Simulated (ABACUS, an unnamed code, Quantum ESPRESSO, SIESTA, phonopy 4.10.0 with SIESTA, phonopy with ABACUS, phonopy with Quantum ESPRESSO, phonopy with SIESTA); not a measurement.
# SrLiCl3 (Pm-3m): zone-centre modes from displaced atoms, part 3 of 3

Is this structure of SrLiCl3 (Pm-3m) stable at the zone centre, and do the programs agree?

Quantum ESPRESSO 7.5; DFT LDA, scalar-relativistic, plane waves, PseudoDojo norm-conserving pseudopotentials (first level; the others are named where they enter).

So far, highest optical zone-centre mode (no LO-TO term) (cm⁻¹): step 5 (force constants by phonopy, Quantum ESPRESSO LDA (own cell)) 280; step 7 (phonopy 4.10.0 with ABACUS) 281.

The structure was built from a prototype and need not be the compound's stable phase.

### Step 10. From forces to phonons, SIESTA LDA DZP

Level of this step: DFT LDA, numerical atomic orbitals (DZP), PseudoDojo norm-conserving pseudopotentials converted to PSML (phonopy 4.10.0 with SIESTA).

phonons.py

```python
import numpy as np
import phonopy

ph = phonopy.load('phonopy_disp.yaml', produce_fc=False, is_nac=False)
f = np.load('forces.npy')
ph.forces = f - f.mean(axis=1, keepdims=True)
ph.produce_force_constants()
ph.symmetrize_force_constants()
ph.run_qpoints([[0, 0, 0]])
print('THz', np.round(ph.qpoints.frequencies[0], 3))
ph.set_irreps([0, 0, 0], degeneracy_tolerance=0.05)
ph.show_irreps()
```

Launch:

```
$ python phonons.py
```

Output:

```text
THz [-5.607 -5.607 -5.607 -2.434 -2.434 -2.434 -0.    -0.     0.     2.356
  2.356  2.356 10.316 10.316 10.316]

-------------------------------
  Irreducible representations
-------------------------------
q-point: [0. 0. 0.]
Point group: m-3m
Point group at q-point: m-3m

Original rotation matrices:

     1         2         3         4         5         6
 --------  --------  --------  --------  --------  --------
  1  0  0  -1  0  0   0 -1  0   0  1  0  -1  0  0   1  0  0
  0  1  0   0 -1  0   1  0  0  -1  0  0   0 -1  0   0  1  0
  0  0  1   0  0 -1   0  0  1   0  0 -1   0  0  1   0  0 -1

     7         8         9        10        11        12
 --------  --------  --------  --------  --------  --------
[...]
13        14        15        16        17        18
 --------  --------  --------  --------  --------  --------
[...]
37        38        39        40        41        42
[...]
43        44        45        46        47        48
[...]
Transformation matrix:

 1.000  0.000  0.000
 0.000  1.000  0.000
[...]
C2        sgd       C3        S6        C4        S4
[...]
C3        S6        C2        sgd       C3        S6
[...]
C4        S4        C3        S6        C4        S4
[...]
C3        S6        C2        sgd       C3        S6
 --------  --------  --------  --------  --------  --------
[...]
C2        sgd       C3        S6        C4        S4
 --------  --------  --------  --------  --------  --------
[...]
0  0 -1   0  0  1   0  0 -1   0  0  1   0  0 -1   0  0  1
  0 -1  0   0  1  0  -1  0  0   1  0  0   0  1  0   0 -1  0

Character table:

  1 (  -5.607): T1u
    ( 3,   0.0) ( 3, 180.0) ( 1,   0.0) ( 1, 180.0) ( 1, 180.0) ( 1,   0.0)
    ( 1,   0.0) ( 1, 180.0) ( 1, 180.0) ( 1,   0.0) ( 1, 180.0) ( 1,   0.0)
    ( 1, 180.0) ( 1,   0.0) ( 1, 180.0) ( 1,   0.0) ( 0,   0.0) ( 0,   0.0)
[...]
4 (  -2.434): T2u
[...]
7 (  -0.000): T1u
[...]
10 (   2.356): T1u
[...]
13 (  10.316): T1u
[...]
( 0,   0.0) ( 0,   0.0) ( 1, 180.0) ( 1,   0.0) ( 0,   0.0) ( 0,   0.0)
    ( 1, 180.0) ( 1,   0.0) ( 0,   0.0) ( 0,   0.0) ( 1,   0.0) ( 1, 180.0)
```

Worked out from the results:

```
highest optical zone-centre mode (no LO-TO term) : 344.1 cm⁻¹
lowest optical zone-centre mode                  : -187.0 cm⁻¹
```

No LO-TO term; unit eigenvectors of the mass-weighted matrix. The modes at Γ (shares of kinetic energy by element, %) (negative means imaginary):

| mode | frequency (cm⁻¹) | symmetry | Li % | Sr % | Cl % |
| --- | --- | --- | --- | --- | --- |
| 1 | -187.0 | T1u | 80 | 1 | 19 |
| 2 | -187.0 | T1u | 80 | 1 | 19 |
| 3 | -187.0 | T1u | 80 | 1 | 19 |
| 4 | -81.2 | T2u | 0 | 0 | 100 |
| 5 | -81.2 | T2u | 0 | 0 | 100 |
| 6 | -81.2 | T2u | 0 | 0 | 100 |
| 7 | 0.0 | T1u | 3 | 44 | 53 |
| 8 | 0.0 | T1u | 3 | 44 | 53 |
| 9 | 0.0 | T1u | 3 | 44 | 53 |
| 10 | 78.6 | T1u | 17 | 30 | 54 |
| 11 | 78.6 | T1u | 17 | 30 | 54 |
| 12 | 78.6 | T1u | 17 | 30 | 54 |
| 13 | 344.1 | T1u | 0 | 26 | 74 |
| 14 | 344.1 | T1u | 0 | 26 | 74 |
| 15 | 344.1 | T1u | 0 | 26 | 74 |

Displacements in mode 1 (-187.0 cm⁻¹), the largest set to 1:
```
Li1  0.00  0.08  1.00
Sr2  0.00  0.00  0.03
Cl3  0.00 -0.01  0.03
Cl4  0.00  0.00 -0.15
Cl5  0.00 -0.01 -0.15
```

Displacements in mode 14 (344.1 cm⁻¹), the largest set to 1:
```
Li1  0.00  0.00 -0.04
Sr2  0.00 -0.02 -0.37
Cl3  0.00  0.00  1.00
Cl4  0.00  0.05 -0.03
Cl5  0.00  0.00 -0.03
```

The highest optical mode goes from 280 cm⁻¹ in the first level to 344 cm⁻¹ in the same cell.

### Step 11. The two compared: Quantum ESPRESSO LDA PseudoDojo 66 (own cell) and SIESTA LDA DZP

Numbers from this step:

```
root-mean-square difference : 34.29 cm⁻¹
largest difference          : 63.93 cm⁻¹
```

Optical modes, paired by symmetry label. Frequencies side by side, by row:

| q (reciprocal lattice) | mode | Quantum ESPRESSO LDA PseudoDojo 66 (own cell) (cm⁻¹) | SIESTA LDA DZP (cm⁻¹) |
| --- | --- | --- | --- |
| 0 0 0 | 1 | -175.8 | -187 |
| 0 0 0 | 2 | -175.8 | -187 |
| 0 0 0 | 3 | -175.8 | -187 |
| 0 0 0 | 4 | -59.19 | -81.19 |
| 0 0 0 | 5 | -59.19 | -81.19 |
| 0 0 0 | 6 | -59.19 | -81.19 |
| 0 0 0 | 10 | 76.17 | 78.58 |
| 0 0 0 | 11 | 76.17 | 78.58 |
| 0 0 0 | 12 | 76.17 | 78.58 |
| 0 0 0 | 13 | 280.2 | 344.1 |
| 0 0 0 | 14 | 280.2 | 344.1 |
| 0 0 0 | 15 | 280.2 | 344.1 |

The largest difference on the solved modes is 63.9 cm⁻¹, 23 % of the first level's highest frequency, on a mode that goes from 280 to 344 cm⁻¹.

### Step 12. The ladder

Results are set side by side.

Optical modes at the zone centre, no LO-TO term. Levels:

| level | volume (Å³/atom) | highest (cm⁻¹) | median (cm⁻¹) | lowest optical (cm⁻¹) | imaginary modes |
| --- | --- | --- | --- | --- | --- |
| Quantum ESPRESSO LDA PseudoDojo 66 (own cell) | 32.85 | 280.2 | 8.5 | -175.8 | 6 |
| ABACUS LDA PseudoDojo 66 | 32.85 | 280.6 | 8.4 | -175.4 | 6 |
| SIESTA LDA DZP | 32.85 | 344.1 | -1.3 | -187 | 6 |

The highest mode spans 280.2 to 344.1 cm⁻¹ over the rows.

### Step 13. Summary of results

```
space group after relaxation                                                   : Pm-3m
highest and lowest optical mode, Quantum ESPRESSO LDA PseudoDojo 66 (own cell) : 280 and -176 cm⁻¹
highest and lowest optical mode, ABACUS LDA PseudoDojo 66                      : 281 and -175 cm⁻¹
highest and lowest optical mode, SIESTA LDA DZP                                : 344 and -187 cm⁻¹
highest optical zone-centre mode (no LO-TO term) (first level)                 : 280.2 cm⁻¹
```

What this shows: With Quantum ESPRESSO LDA the optical modes of SrLiCl3 at the zone centre run from 176i to 280 cm⁻¹, so the structure is a saddle point at this level. Without the LO-TO term the highest polar mode is the transverse one. In the first level's cell, ABACUS LDA PseudoDojo 66 misses Quantum ESPRESSO LDA PseudoDojo 66 by 0.11 %, and SIESTA LDA DZP, the farthest, misses it by 12 % of its highest frequency (root mean square). ABACUS LDA PseudoDojo 66 and SIESTA LDA DZP stand 12 % apart by the same measure. Imaginary modes count as negative numbers here; near zero a small change of the force constants moves a frequency far, so these shares overstate differences in soft modes and another measure could rank the levels otherwise. Where modes are paired by rank, a crossing of modes can hide larger changes than these shares show. Every level has imaginary modes at the zone centre, so this structure is a saddle point. No LO-TO term was added to the displaced-cell results, so polar modes near Γ lack their splitting. These are harmonic frequencies at zero temperature: anharmonic shifts and linewidths and thermal expansion are left out. The unnamed code's run uses PAW files made for PBE under another functional. The structure is a hypothetical one, built on a prototype.

Wall times in the study that this comes from, which may hold more runs than are used here (LDA, SrLiCl3, 5 atoms, k-mesh 4×4×4), all on 2 threads of Intel Xeon Platinum 8488C (Sapphire Rapids), shared host:

| program | run | cutoff | basis | supercell | wall time |
| --- | --- | --- | --- | --- | --- |
| unnamed code | SCF | 420 eV | – | – | 1.1 s |

[Host names and launcher messages were left out of these logs when they were recorded.]

[Logs are printed without paths, hosts, clocks, repeated set-up lines and the standing remarks that a program may print on its own settings, such as how far it seeks lower states.]

[Hosts, paths, dates, database ids (printed as entryN), source tags and the programs' standing remarks are cut or masked in the printed files.]
